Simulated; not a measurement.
# Quasiparticle gap of SnS (rocksalt (001) film, 2 layers)

Wanted: the gap of SnS (rocksalt (001) film, 2 layers) with a many-body correction, and the time that it takes.

Program: an electronic-structure code. Level of theory: PBEsol, then G0W0 on it, plane waves, PAW. Results are calculated unless marked as measured.

### 1. The starting structure

The cell holds 4 atoms: 2 Sn and 2 S. Its edges and angles: a = 4.101 Å, b = 4.101 Å, c = 28.700 Å, α = 90.0°, β = 90.0°, γ = 90.0°. It derives from SnS. Vacuum lies along c.

The structure was relaxed with PBEsol (ions only). The runs that relaxed it are not among those shown. The Coulomb interaction is cut off across the vacuum.

The logs state that the PAW files were generated under PBE.

### 2. Bands along the symmetry lines

Levels along a band path and on the mesh show where this functional puts the band edges.

This step: DFT, PBEsol, plane waves, PAW; PAW set soft_1.

File input.yaml:

```yaml
crystal:
  lattice:
    - [4.1012193309, 0.0, 0.0]
    - [0.0, 4.1012193309, 0.0]
    - [0.0, 0.0, 28.7]
  atoms:
    - { symbol: Sn, position: [0.0, 0.0, 0.4521656595] }
    - { symbol: S, position: [0.5, 0.5, 0.4588981289] }
    - { symbol: Sn, position: [0.5, 0.5, 0.5478343405] }
    - { symbol: S, position: [0.0, 0.0, 0.5411018711] }
  periodic: [true, true, false]
kpoints:
  mp_grid: { grid: [6, 6, 1] }
  band_path:
    path: [[0, 0, 0], [0.5, 0, 0], [0.5, 0.5, 0], [0, 0.5, 0], [0, 0, 0]]
    npoints: 10
hamiltonian:
  xc: pbesol
  pseudopotentials: { kind: paw, paw: { folder: soft_1 }, xc_functional: pbe }
scf:
  occupations: { method: fermi_dirac, width: 0.02 }
  n_extra_bands: 5
output:
  eigenvalues: true
  write_density: true
  write_potential: true
  elf: true
  volumetric_format: npy
```

The run is started by

```
$ dft run input.yaml --threads 8 --pin off --max-ram 17510MiB --backend cpu --events-out ev --progress --plain --runs-dir out
```

Numbers of over 12 decimals in the logs are rounded to 6 here.

The log of the run:

```text
scf.n_extra_bands = 5 over 20 filled bands (N_el = 40.0): the run solves 25 bands
Engine: dft, aarch64-unknown-linux-gnu
Pseudopotentials: kind: paw
Pseudopotential: Sn, paw, valence charge 14, recommended cutoff 420 eV (normal), soft_1/Sn.paw
Pseudopotential: S, paw, valence charge 6, recommended cutoff 420 eV (normal), soft_1/S.paw
Functional definition: PBEsol
  exchange = pbesol_x
  correlation = pbesol_c
Crystal: 4 atoms, lattice volume = 482.734 Å³
Basis set: ecut = 420 eV, 9447 PW (Γ)
Bands: 25, of which v1, the nominal top of the filled ones, is band 20 counted from 1 (19 counted from 0)
Symmetry: 16 space group operations
Space group: P4/nmm (ITA 129), of the structure as read, at distance tolerance 7.8e-5 Å
k-points: 10 of 36
Non-local potential: Sn, projectors of the file, l = 0: 2, l = 1: 2, l = 2: 2, l = 3: 1
Non-local potential: S, projectors of the file, l = 0: 2, l = 1: 2, l = 2: 1
PAW form: soft (Blöchl's): semilocal exchange-correlation on the pseudo side does not see the compensation charge
PAW frozen core: Sn, regenerated for the run's functional, and the local potential with it (the file was generated under x = pbe(κ = 0.804, μ = 0.219515), c = pbe(β = 0.066725))
PAW frozen core: S, regenerated for the run's functional, and the local potential with it (the file was generated under x = pbe(κ = 0.804, μ = 0.219515), c = pbe(β = 0.066725))
PAW one-centre angular grid: Sn, 590 points (default); XC on 64 Gauss nodes
PAW one-centre angular grid: S, 110 points (default); XC on 64 Gauss nodes
Initial density: superposition of atomic densities (neutral atoms: chi_scale 0, normalization atom)
Initial wavefunctions: pseudopotential atomic-orbital guess
Functional: x = pbesol(κ = 0.804, μ = 0.123457), c = pbesol(β = 0.046)
SCF iter   1: F=—  HF=-13671.787364 eV  |F-HF|=—  |Δ(HF+E_count)|=         —  Δρ=1.52e-2  dr2=2.56e0  ethr=3.10e-3  ⟨swp⟩=18.1  Hψ=2116  notcnv=0
preconditioner: auto → Resta (q_TF=auto, 1.801 Å⁻¹)  ε∞=1.4  [insulator: Δε(μ)=2.025 eV  Ē_g=16.207 eV  σ=0.020 eV  W_gap=1.00  n_scr=52 (ndim 8)  ℏωp=10.7 eV  f_vac=0.739  D(μ)=0.00/eV (n_scr^D=0)  ε∞_Penn≈1.4  vacuum switching on, ρ_ref=1.9e-2 e/Å³]
SCF iter   2: F=—  HF=-13671.104947 eV  |F-HF|=—  |Δ(HF+E_count)|=   6.82e-1  Δρ=7.19e-3  dr2=2.71e-1  ethr=3.10e-3  ⟨swp⟩=4.0  Hψ=561  notcnv=0  defer=10
SCF iter   3: F=—  HF=-13671.051616 eV  |F-HF|=—  |Δ(HF+E_count)|=   5.33e-2  Δρ=3.01e-3  dr2=4.12e-2  ethr=6.78e-4  ⟨swp⟩=3.4  Hψ=481  notcnv=0  defer=10
SCF iter   4: F=—  HF=-13671.050864 eV  |F-HF|=—  |Δ(HF+E_count)|=   7.52e-4  Δρ=8.47e-4  dr2=6.14e-3  ethr=1.03e-4  ⟨swp⟩=3.8  Hψ=517  notcnv=0  defer=11
SCF iter   5: F=—  HF=-13671.050063 eV  |F-HF|=—  |Δ(HF+E_count)|=   8.01e-4  Δρ=3.47e-4  dr2=3.60e-4  ethr=1.54e-5  ⟨swp⟩=3.8  Hψ=593  notcnv=0  defer=10
SCF iter   6: F=—  HF=-13671.050122 eV  |F-HF|=—  |Δ(HF+E_count)|=   5.92e-5  Δρ=1.56e-4  dr2=1.72e-4  ethr=9.00e-7  ⟨swp⟩=3.1  Hψ=552  notcnv=0  defer=10
SCF iter   7: F=—  HF=-13671.050076 eV  |F-HF|=—  |Δ(HF+E_count)|=   4.65e-5  Δρ=5.53e-5  dr2=2.04e-5  ethr=4.30e-7  ⟨swp⟩=2.9  Hψ=548  notcnv=0  defer=10
SCF iter   8: F=—  HF=-13671.050182 eV  |F-HF|=—  |Δ(HF+E_count)|=   1.06e-4  Δρ=6.65e-6  dr2=2.39e-7  ethr=5.11e-8  ⟨swp⟩=3.3  Hψ=599  notcnv=0  defer=10
SCF iter   9: F=-13671.050182 eV  HF=-13671.050182 eV  |F-HF|=3.05e-9  |Δ(HF+E_count)|=   6.91e-8  Δρ=1.06e-6  dr2=3.96e-9  ethr=2.50e-10  ⟨swp⟩=16.5  Hψ=1228  notcnv=0
SCF 1 converged in 9 iterations: F = -13671.050182 eV  dr2 = 3.96e-9
  greatest PAW one-centre occupation: 0.993 electrons in one spin orbital (limit 2), on the Sn atom at site 2 (counted from 0), in its partial waves of l = 2
NSCF: frozen V_eff on 41 k-points
WARN: The output density's exchange-correlation potential varies sharply where the density is thin. Do not read a vacuum level from v_tot or v_xc, or from such a field of the output density. On a cell that repeats whose density bears no net charge and no dipole along the vacuum's axis use v_es (v_loc + v_h of the components); under efield.dipole_correction with no amplitude use v_es + v_field, which holds any externa [...]
SCF converged after 9 iterations
Free energy (F): -13671.050182 eV
Harris-Foulkes:  -13671.050182 eV  (|F-HF|=3.05e-9)
Internal energy: -13671.050182 eV  (E = F + TS)
E sigma→0 (E₀):  -13671.050182 eV
Fermi energy:    -3.832901 eV
--- Per-component energies (eV) ---
  E_band       = -704.545293
  E_kinetic    = 542.505904
  E_local      = -50303.980249  (includes V_loc(G=0)·N_el)
  E_nonlocal   = 363.831416
  E_hartree    = 24839.514389
  E_xc         = -424.496699
  E_vxc        = -324.267883  (∫ρ·V_xc dr)
  E_paw        = -9773.353471  (= ΣΔE_a)
  E_vpaw       = -661.661595  (= ΣTr[D̂ρ^β])
  E_aug_tail   = 0.000577  (compensation charges beyond the density's cutoff)
  E_ewald      = 21084.234374
  E_core_change = 0.693578  (= ΣΔE_core)
  E_smearing   = -0.000000  (= −TS)
  E_closure    = 0.000000  (closes the sum)
  Σ components = -13671.050182   (vs F -13671.050182, Δ=0.00e0)
--- Band table (eV; the first three rows and the last of 10) ---
  k-point 0: bands = [... 16 lower, -7.9124, -6.5302, -6.5302, -4.8824, -2.9380, -0.8231 (-0.8230°), -0.6422 (-0.6440°), 0.1241, ... 1 higher]
  k-point 1: bands = [... 16 lower, -7.5293, -6.3942, -5.7858, -5.0240, -2.7485, -1.3410 (-1.3410°), -0.7808 (-0.7808°), -0.5266, ... 1 higher]
  k-point 2: bands = [... 16 lower, -6.9351, -6.1740, -5.3254, -4.6750, -2.9904, -2.1470, -2.0465, -1.4489, ... 1 higher]
  k-point 9: bands = [... 16 lower, -8.0455, -8.0455, -6.3759, -6.3759, -0.5816, -0.5816, 0.1879, 0.1879, ... 1 higher]
  ° read free of the cell's end (the report's vacuum.weakly_bound_levels)
```

Elapsed: 4 s, on 8 threads of Arm Neoverse V1, shared host; peak memory 0.98 GiB.

This step gave:

| Property | Result |
| --- | --- |
| filled bands | 20 |
| gap | 1.157 eV |
| valence top at | k = (0.400, 0.000, 0.000) |
| conduction bottom at | k = (0.400, 0.000, 0.000) |
| least direct gap | 1.157 eV |
| cell height | 28.7 Å |
| thickness between outer atoms | 2.746 Å |
| ionisation potential (top face) | 4.464 eV |
| electron affinity (top face) | 3.307 eV |

Over mesh and path the gap is 1.157 eV, direct, at k = (0.400, 0.000, 0.000). On the 6×6×1 mesh alone the same run gives 1.685 eV, so that mesh misses an edge of PBEsol: 1.685 − 1.157 = +0.528 eV. The program's warnings for this run: xc potential rough in thin density.

The electronic bands at the labelled points (eV, zero at the top of the highest nominally filled band):

| point | band 17 | band 18 | band 19 | band 20 | band 21 | band 22 | band 23 | band 24 |
| --- | --- | --- | --- | --- | --- | --- | --- | --- |
| Γ | -3.45 | -2.07 | -2.07 | -0.42 | 1.53 | 3.64 | 3.82 | 4.59 |
| halfway | -2.74 | -1.80 | -0.75 | -0.73 | 1.97 | 2.24 | 2.97 | 3.66 |
| X | -1.96 | -1.96 | -0.39 | -0.39 | 1.58 | 1.58 | 2.29 | 2.29 |
| halfway | -2.51 | -2.51 | -1.63 | -1.63 | 2.64 | 2.64 | 3.80 | 3.80 |
| S | -3.58 | -3.58 | -1.91 | -1.91 | 3.88 | 3.88 | 4.65 | 4.65 |
| halfway | -2.51 | -2.51 | -1.63 | -1.63 | 2.64 | 2.64 | 3.80 | 3.80 |
| Y | -1.96 | -1.96 | -0.39 | -0.39 | 1.58 | 1.58 | 2.29 | 2.29 |
| halfway | -2.74 | -1.80 | -0.75 | -0.73 | 1.97 | 2.24 | 2.97 | 3.66 |
| Γ | -3.45 | -2.07 | -2.07 | -0.42 | 1.53 | 3.64 | 3.82 | 4.59 |

Electrostatic potential energy in the ca plane at fractional y = 0.000, with atoms of Sn and S within 0.2 Å of it. With pseudopotentials it is smooth inside the atoms' cores, unlike the true potential.

Ten even steps from '0' (-35 eV) to '9' (0 eV), each cell a mean:
```
99999999999999999985169416720004899999999999
99999999999999999997301047862137999999999999
99999999999999999998754578987789999999999999
99999999999999999999988899999999999999999999
99999999999999999999999999999999999999999999
99999999999999999999999999999999999999999999
99999999999999999999999999999999999999999999
99999999999999999999877789998899999999999999
99999999999999999998521268875468999999999999
99999999999999999986135127740005999999999999
99999999999999999984189616710003899999999999
```
Columns run along c (16.0 Å, from fractional 0.18 to 0.73 of the cell; values clipped at the 3rd and 97th percentile), rows up along a (4.1 Å). Atoms in or near the plane, at fractional coordinates: Sn at (0.45, 0.00), S at (0.54, 0.00).

ELF in the ca plane at fractional y = 0.000, with atoms of Sn and S within 0.2 Å of it. It is the smooth field of the valence electrons, not physical close to the nuclei.

Values, 6 rows by 16 columns, each cell a mean:
```
0.00 0.00 0.00 0.00 0.02 0.36 0.75 0.30 0.15 0.55 0.55 0.80 0.29 0.01 0.00 0.00
0.00 0.00 0.00 0.00 0.00 0.07 0.37 0.38 0.24 0.28 0.67 0.50 0.07 0.00 0.00 0.00
0.00 0.00 0.00 0.00 0.00 0.00 0.02 0.08 0.08 0.05 0.12 0.07 0.01 0.00 0.00 0.00
0.00 0.00 0.00 0.00 0.00 0.01 0.06 0.14 0.11 0.08 0.23 0.13 0.01 0.00 0.00 0.00
0.00 0.00 0.00 0.00 0.01 0.14 0.53 0.41 0.25 0.38 0.77 0.65 0.13 0.00 0.00 0.00
0.00 0.00 0.00 0.00 0.03 0.43 0.77 0.25 0.10 0.58 0.38 0.78 0.34 0.01 0.00 0.00
```
Columns run along c (16.0 Å, from fractional 0.18 to 0.73 of the cell), rows up along a (4.1 Å). Atoms in or near the plane, at fractional coordinates: Sn at (0.45, 0.00), S at (0.54, 0.00).

### 3. G0W0 on the 4×4×1 mesh

G0W0 replaces the xc potential by a self-energy built once from the orbitals of the start. Levels are corrected in the window of bands that the input names, at points of the mesh.

This step: G0W0 on PBEsol, plane waves, PAW; PAW set soft_1.

input.yaml, the sections that differ from step 2:

```yaml
kpoints:
  mp_grid: { grid: [4, 4, 1] }
scf:
  occupations: { method: fixed }
  convergence: { dr2_threshold: 1.0e-10 }
gw:
  n_empty_bands: 387
  ecut_chi: 50.0
  qp_bands: [v2, c2]
  qp_kpoints: band_edges
  screening: { model: contour_deformation }
# crystal, hamiltonian: as in step 2
# output: removed
```

The log of the run:

```text
[...]
Crystal: 4 atoms, lattice volume = 482.734 Å³
Basis set: ecut = 420 eV, 9447 PW (Γ)
Bands: 24, of which v1, the nominal top of the filled ones, is band 20 counted from 1 (19 counted from 0)
Symmetry: 16 space group operations
[...]
k-points: 6 of 16
[...]
SCF iter   1: F=—  HF=-13671.811488 eV  |F-HF|=—  |Δ(HF+E_count)|=         —  Δρ=1.50e-2  dr2=2.50e0  ethr=3.10e-3  ⟨swp⟩=7.5  Hψ=767  notcnv=0  defer=10
[...]
SCF iter  10: F=-13671.089173 eV  HF=-13671.089173 eV  |F-HF|=5.09e-11  |Δ(HF+E_count)|=  2.13e-10  Δρ=7.96e-8  dr2=5.49e-11  ethr=1.00e-12  ⟨swp⟩=19.8  Hψ=873  notcnv=0
SCF 1 converged in 10 iterations: F = -13671.089173 eV  dr2 = 5.49e-11
[...]
NSCF: frozen V_eff on 6 k-points
G₀W₀ screening: q 1/6
[... further progress lines ...]
SCF converged after 10 iterations
Free energy (F): -13671.089173 eV
[...]
Internal energy: -13671.089173 eV  (E = F + TS)
E sigma→0 (E₀):  -13671.089173 eV
Fermi energy:    -4.802909 eV
[...]
--- Band table (eV; the first three rows and the last of 6) ---
  k-point 0: bands = [... 16 lower, -7.9164, -6.5388, -6.5388, -4.8897, -2.9366, -0.8205 (-0.8205°), -0.6423, 0.1253]
  k-point 1: bands = [... 16 lower, -7.2049, -6.2746, -5.2163, -5.1972, -2.4959, -2.2182, -1.4922, -0.8086]
  k-point 2: bands = [... 16 lower, -6.4303, -6.4303, -4.8581, -4.8581, -2.8819, -2.8819, -2.1717, -2.1717]
  k-point 5: bands = [... 16 lower, -8.0512, -8.0512, -6.3799, -6.3799, -0.5813, -0.5813, 0.1876, 0.1876]
  ° read free of the cell's end (the report's vacuum.weakly_bound_levels)
--- G₀W₀: contour deformation, 6 samples at zero and on the imaginary axis and 1 off it, 16 q-points, 387 empty bands' worth ---
  eigenvalues of the whole cell's RPA ε∞ on this k-mesh (on a slab, of 1 + 4πα/V) = 1.1758, 3.7868, 3.7868; static W/v taken at q = 0 is 0.475321
  bands read: the sum over 407 bands ends inside a degenerate multiplet in 3 slots, whose members it reads at an even weight; the widest, k=2: bands 407 to 408 (counted from 1) at 1/2 each
  gw.qp_kpoints: band_edges: 4 of 6 stored k-points solved, in 1 pass; an edge of the gap read off the rows below is read off those points alone
    valence top: of the k-points left out ik 4 came nearest to being solved in a further pass, in band 19 (counted from 1, as in the quasiparticle table): it holds the edge there only if its correction is more favourable than any solved in that band by at least 1.257 eV; those differ by 0.102 eV
    conduction bottom: of the k-points left out ik 4 came nearest to being solved in a further pass, in band 21 (counted from 1, as in the quasiparticle table): it holds the edge there only if its correction is more favourable than any solved in that band by at least 1.116 eV; those differ by 0.198 eV
    ik  band        ε_KS         Σx   Σc(E_QP)       V_xc       Z   E_QP_lin       E_QP  E_QP is
     0    19     -6.5388   -17.1637     2.5685   -14.3535  0.6800    -6.7815    -6.7804  root
     0    20     -4.8897   -17.3287     1.8234   -15.3017  0.7078    -5.0947    -5.0933  root
     0    21     -2.9366    -5.3672    -2.9816    -8.7391  0.7533    -2.5407    -2.5463  root
     0    22     -0.8205    -5.2027    -3.9081    -9.5505  0.7441    -0.3701    -0.3808  root
     1    19     -5.2163   -16.3859     1.3371   -14.9089  0.7130    -5.3569    -5.3562  root
     1    20     -5.1972   -16.3310     1.6522   -14.4345  0.7081    -5.4437    -5.4415  root
     1    21     -2.4959    -5.7185    -3.1418    -9.3169  0.7472    -2.0312    -2.0394  root
     1    22     -2.2182    -8.2051    -3.3076   -12.1196  0.7330    -1.5965    -1.6113  root
     2    19     -4.8581   -14.5588     0.7282   -13.6782  0.7233    -5.0113    -5.0105  root
     2    20     -4.8581   -14.5588     0.7282   -13.6782  0.7233    -5.0113    -5.0105  root
     2    21     -2.8819    -9.5218    -2.8523   -12.9627  0.7332    -2.2808    -2.2932  root
     2    22     -2.8819    -9.5218    -2.8523   -12.9627  0.7332    -2.2808    -2.2932  root
     3    19     -5.8392   -15.6600     1.4480   -13.9991  0.7056    -6.0541    -6.0521  root
     3    20     -4.8029   -16.3745     1.3500   -14.8463  0.7148    -4.9821    -4.9811  root
     3    21     -2.7527    -7.5701    -3.2601   -11.4165  0.7402    -2.1532    -2.1665  root
     3    22     -1.8545    -9.4097    -3.2670   -13.3587  0.7224    -1.1466    -1.1724  root
```

It took 45 s on 8 threads; peak memory 4 GiB.

Numbers from this step:

* bands summed: 407
* plane waves in the screening matrix: 413
* q-points in the mesh: 16
* G0W0 gap over the corrected points: 2.435 eV
* k of the valence top: 0.25, 0.25, 0
* k of the conduction bottom: 0, 0, 0
* starting gap on the mesh: 1.866 eV
* Z at the valence top: 0.7148
* Z at the conduction bottom: 0.7533
* least direct G0W0 gap over the corrected points: 2.547 eV

Over 4 of 6 irreducible mesh points the G0W0 gap is 2.435 eV, from k = (0.250, 0.250, 0.000) to k = Γ. The PBEsol gap of this run on the mesh is 1.866 eV. The two states that bound the G0W0 gap lie that far apart at the start, so the correction of the gap is 2.435 − 1.866 = +0.569 eV. The start of this run differs from the step before in mesh (6×6×1 and 4×4×1).

Labels follow the order of the start: v1 is the top filled band, c1 the lowest empty one; levels that stay degenerate share a row, the window can cut a multiplet, doubted levels are not marked in this list, bands outside the window were not corrected, and the list may be a part of the corrected levels. Levels before and after the correction, in eV, zero at the valence-band top of each column:

|  | conduction bottom | valence top |
| --- | --- | --- |
| Kohn-Sham | 1.87 | 0.00 |
| G0W0 | 2.43 | 0.00 |

|  | level | occupation | energy (eV) |
| --- | --- | --- | --- |
| Kohn-Sham | Γ v2 | 2 | -1.736 |
| Kohn-Sham | Γ v1 | 2 | -0.087 |
| Kohn-Sham | Γ c1 | 0 | 1.866 |
| Kohn-Sham | Γ c2 | 0 | 3.982 |
| Kohn-Sham | (0.25 0.25 0) v2 | 2 | -1.036 |
| Kohn-Sham | (0.25 0.25 0) v1 | 2 | 0.000 |
| Kohn-Sham | (0.25 0.25 0) c1 | 0 | 2.050 |
| Kohn-Sham | (0.25 0.25 0) c2 | 0 | 2.948 |
| G0W0 | Γ v2 | 2 | -1.799 |
| G0W0 | Γ v1 | 2 | -0.112 |
| G0W0 | Γ c1 | 0 | 2.435 |
| G0W0 | Γ c2 | 0 | 4.600 |
| G0W0 | (0.25 0.25 0) v2 | 2 | -1.071 |
| G0W0 | (0.25 0.25 0) v1 | 2 | 0.000 |
| G0W0 | (0.25 0.25 0) c1 | 0 | 2.815 |
| G0W0 | (0.25 0.25 0) c2 | 0 | 3.809 |

The parts of the quasiparticle energy for the two states that bound the G0W0 gap, in eV on the run's own scale (QP = start + Σx + Σc − Vxc, with Σc at the quasiparticle energy):

| edge | k | band | start | Σx | Σc | Vxc | Z | QP |
| --- | --- | --- | --- | --- | --- | --- | --- | --- |
| valence top | (0.250, 0.250, 0.000) | 20 | −4.803 | −16.375 | 1.350 | −14.846 | 0.715 | −4.981 |
| conduction bottom | Γ | 21 | −2.937 | −5.367 | −2.982 | −8.739 | 0.753 | −2.546 |

(Part 1 of 2 ends here.)

[Paths, hosts, dates, memory and timing lines, banners, echoed tables and standing remarks are left out of the program output.]

[Logs are printed without paths, hosts, clocks, repeated set-up lines and the standing remarks that a program may print on its own settings, such as how far it seeks lower states.]

[Runs of the session that timed out or met a known fault of the program may be left out.]

[Cells called generated may have been cut or substituted from an entry of the Crystallography Open Database or the Materials Project.]

[Hosts, paths, dates, database ids (printed as entryN), source tags and the programs' standing remarks are cut or masked in the printed files.]
